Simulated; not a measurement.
Records of electronic-structure calculations.

**The 1T-SnS2 bilayer (AA) between two gates**

The cell holds 6 atoms: 4 S and 2 Sn. Its edges and angles: a = 3.667 Å, b = 3.667 Å, c = 45.378 Å, α = 90.0°, β = 90.0°, γ = 120.0°. Regions: layer 1: 1T-SnS2, 3 atoms (2 S and 1 Sn); layer 2: 1T-SnS2, 3 atoms (2 S and 1 Sn). Vacuum lies along c.

```xyz
6
Lattice="3.6673 0.0000 0.0000 -1.8336 3.1759 0.0000 0.0000 0.0000 45.3779" Properties=species:S:1:pos:R:3
S     1.8336    1.0586   18.3000
Sn    0.0000    0.0000   19.7825
S     0.0000    2.1173   21.2626
S     1.8336    1.0586   24.1153
Sn    0.0000    0.0000   25.5954
S     0.0000    2.1173   27.0779
```

```
method                                   : plane-wave DFT, PBE-D3(BJ), built-in PAW (and 2 further levels or steps)
program                                  : unnamed code
settings of one run                      : cutoff 420 eV, 24×24×1 k-mesh, smearing width 0.05 eV, 2 layers, stack 1T-SnS2 bilayer (AA), gates two, opposite, displacement field 0, distance from the layer to a gate 4.5 Å
cost                                     : 9 runs, 36 min in all on 4 threads of Arm Neoverse N1, shared host (the runs of this entry)
notes                                    : The program’s warnings: xc potential rough in thin density.
gap with uncharged gates                 : 1.52 eV
electrostatic distance between the gates : 8.11 Å
geometric distance between the gates     : 17.8 Å
gap at 5.43 V/nm                         : 1.17 eV
```

The gap goes from 1.52 to 1.17 eV at 5.4 V/nm. The layers screen the field: the voltage is that of a vacuum gap 9.7 Å narrower than the real distance.

[Logs are printed without paths, hosts, clocks, repeated set-up lines and the standing remarks that a program may print on its own settings, such as how far it seeks lower states.]

[Hosts, paths, dates, database ids (printed as entryN), source tags and the programs' standing remarks are cut or masked in the printed files.]

[Maps of the electrostatic potential energy from the program leave out the sawtooth potential of an applied field or a dipole correction, so their vacuum need not be flat; planar profiles and work functions include it.]
